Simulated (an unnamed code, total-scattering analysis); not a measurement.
**Assigning the peaks of a pair distribution function**

The sample: aqueous LiCl (28 H2O, 4 Li+ and 4 Cl-; O 30.4, H 60.9, Li 4.3, Cl 4.3 atom %) at 330 K, fixed volume (mean pressure 0.4 GPa), ρ₀ = 0.0945 Å⁻³. The data come from ab initio molecular dynamics with the unnamed code (revPBE-D3(BJ), plane waves, PAW default files, Langevin thermostat, no spin, fixed volume, H with the mass of D). The average runs over 0.77 ps of 92 atoms, so shells between rare elements are rough. Mean temperature 325 K, largest m.s.d. 0.95 Å², energy drift -2 meV an atom (last third less first, no steady trend), Langevin friction 10 ps⁻¹; the first quarter of the run is discarded. Start: last frame of a classical run of this cell at the same density and temperature. So short a stretch relaxes bonds and nearest shells but still remembers its start. It is a liquid as far as so short a run tells.

S(Q) is the Faber–Ziman total, Σ ci cj fi fj (Sij − 1)/⟨f⟩² + 1. Below 4 Å⁻¹ the partials are summed on the cell's own reciprocal vectors (from 0.63 Å⁻¹) and folded with a Gaussian of σ = 0.14 Å⁻¹; above it they are transforms of g(r) out to 6.7 Å, tapered over the last 40 %. The fold lowers sharp peaks, and with so few vectors their positions are good to about 0.1 Å⁻¹. X-rays take neutral-atom form factors, neutrons coherent lengths (O 5.8037, H 6.6681, Li -1.93, Cl 9.5792 fm). Hydrogen is taken as deuterium. Absorption by Li is ignored. G(r) = 4πrρ₀[g(r) − 1] carries the resolution of a Lorch-windowed transform up to 20 Å⁻¹. The patterns are simulated, not measured. The cell is small: beyond half the box only the part of each shell inside it is counted, and low-Q values rest on few vectors.

```
Q (Å⁻¹)  X-ray  neutron
    0.6  -1.10     0.05
    0.9  -1.01     0.08
    1.2  -0.62     0.50
    1.5  -0.23     0.55
    1.8   0.87     1.62
    2.1   1.95     2.04
    2.4   1.98     1.78
    2.7   1.41     0.92
    3.0   0.85     0.71
    3.3   0.61     0.80
    3.6   0.68     0.83
    3.9   0.90     0.93
    4.2   1.13     0.88
    4.5   1.26     0.81
    4.8   1.15     0.76
    5.1   0.89     0.75
    5.4   0.72     0.81
    5.7   0.76     0.89
    6.0   0.94     0.96
    6.3   1.10     1.01
    6.6   1.15     1.04
    6.9   1.09     1.04
    7.2   0.99     1.04
    7.5   0.94     1.06
    7.8   0.96     1.11
    8.1   1.02     1.16
    8.4   1.05     1.18
    8.7   1.03     1.16
    9.0   0.99     1.13
    9.3   0.97     1.08
    9.6   0.96     1.02
    9.9   0.99     0.96
   10.2   1.04     0.92
   10.5   1.05     0.88
   10.8   1.01     0.86
   11.1   0.96     0.85
   11.4   0.96     0.87
   11.7   0.98     0.90
   12.0   1.00     0.94
```

G(r):

```
r (Å)  X-ray  neutron
  0.6  -0.34    -0.77
  0.7  -0.29    -0.94
  0.8  -0.20     0.30
  0.9  -0.14     2.56
  1.0  -0.20     3.35
  1.1  -0.41     1.59
  1.2  -0.71    -0.80
  1.3  -1.02    -1.61
  1.4  -1.28    -0.92
  1.5  -1.48    -0.21
  1.6  -1.62    -0.21
  1.7  -1.64    -0.73
  1.8  -1.51    -1.30
  1.9  -1.34    -1.49
  2.0  -1.31    -1.28
  2.1  -1.47    -0.99
  2.2  -1.74    -0.82
  2.3  -2.01    -0.81
  2.4  -2.16    -0.97
  2.5  -2.02    -1.18
  2.6  -1.49    -1.24
  2.7  -0.82    -1.10
  2.8  -0.18    -0.84
  2.9   0.70    -0.44
  3.0   1.99     0.09
  3.1   3.06     0.62
  3.2   3.07     0.97
  3.3   2.19     1.11
  3.4   1.21     1.13
  3.5   0.64     1.16
  3.6   0.39     1.16
  3.7   0.25     1.09
  3.8   0.21     0.96
  3.9   0.26     0.82
  4.0   0.26     0.65
  4.1   0.14     0.44
  4.2   0.02     0.22
  4.3   0.00     0.02
  4.4  -0.03    -0.15
  4.5  -0.23    -0.29
  4.6  -0.48    -0.40
  4.7  -0.55    -0.45
  4.8  -0.43    -0.45
  4.9  -0.30    -0.44
  5.0  -0.26    -0.46
  5.1  -0.28    -0.48
  5.2  -0.27    -0.47
  5.3  -0.09    -0.40
  5.4   0.27    -0.27
  5.5   0.58    -0.12
  5.6   0.69     0.02
  5.7   0.65     0.13
  5.8   0.54     0.23
  5.9   0.45     0.33
  6.0   0.48     0.42
```

Q: Assign the low-r maxima. Which coordination numbers can be read off, and what are they?

Each pair enters with the weight ci cj fi fj (2 − δij)/⟨f⟩², taking f = Z for X-rays at Q = 0: H–H 0.02 / 0.43; O–O 0.39 / 0.08; O–H 0.19 / 0.38; O–Cl 0.24 / 0.04; H–Cl 0.06 / 0.09; O–Li 0.04 / -0.01; Cl–Cl 0.04 / 0.00; H–Li 0.01 / -0.02 (X-ray / neutron).

| radiation | maximum (Å) | G (Å⁻²) | pairs that make it (share of the curvature of G, each pair at the same resolution) |
| --- | --- | --- | --- |
| X-ray | 1.97 | -1.29 | O–Li 97 %, merged with H–Cl at 2.15 Å, share not resolved |
| X-ray | 3.15 | 3.23 | O–Cl 94 % |
| neutron | 0.98 | 3.46 | O–H 100 % |
| neutron | 1.55 | -0.11 | H–H 99 % |
| neutron | 2.25 | -0.79 | H–Cl 45 %, H–H 39 % |
| neutron | 3.56 | 1.16 | H–Cl 73 %, H–H 27 % |

The first neutron peak is mostly one pair, so its area estimates the neighbours: ∫ r [G + 4πρ₀r] dr from 0.53 to 1.26 Å is 1.25, and times c(H)/weight = 0.609/0.378 gives 2.0 H around each O; the count from the coordinates is 2.00.

From the coordinates:

| pair | first peak (Å) | g there | first minimum (Å) | g there | neighbours | kind |
| --- | --- | --- | --- | --- | --- | --- |
| O–H | 0.98 | 31.9 | 1.26 | 0.00 | 2.0 H per O, 1.0 O per H | within molecules |
| H–H | 1.55 | 3.9 | 1.84 | 0.06 | 1.0 | within molecules |
| O–Li | 1.95 | 9.1 | 2.60 | 0.17 | 0.6 Li per O, 3.9 O per Li | between molecules |
| H–Cl | 2.15 | 3.1 | 2.98 | 0.35 | 0.4 Cl per H, 5.7 H per Cl | between molecules |
| Li–Cl | 2.37 | 2.3 | 2.94 | 0.08 | 0.2 Cl per Li, 0.2 Li per Cl | between molecules |
| H–Li | 2.59 | 3.7 | 3.24 | 0.53 | 0.7 Li per H, 9.4 H per Li | between molecules |
| O–O | 2.86 | 2.1 | 3.81 | 1.11 | 6.4 | between molecules |
| O–Cl | 3.13 | 3.6 | 3.82 | 0.95 | 1.0 Cl per O, 6.9 O per Cl | between molecules |

Distances within molecules give the sharpest pair functions, and with hydrogen they rule the neutron S(Q) at high Q: O–H 0.98 Å and H–H 1.55 Å (first peaks only). Between molecules or ions, shells with a clear end include O–Li at 1.95 Å (0.6 Li per O, 3.9 O per Li) and Li–Cl at 2.37 Å (0.2 Cl per Li, 0.2 Li per Cl). Li holds 3.9 O and 0.2 Cl in its first shell, 4.1 in all; contact pairs exchange slowly and may come from the start. On the last frame 91 % of the H on O, N or F point at an acceptor of another molecule or at an anion within hydrogen-bond range (2.35 Å to O, N, F; 2.85 Å to Cl, Br, I).

Measured cost: 55 min on 4 threads of Arm Neoverse V2, shared host (unnamed code, dynamics of 1027 steps, revPBE-D3(BJ), LiH14ClO7, 92 atoms, k-mesh 1×1×1, cutoff 420 eV).

[Logs are printed without paths, hosts, clocks, repeated set-up lines and the standing remarks that a program may print on its own settings, such as how far it seeks lower states.]
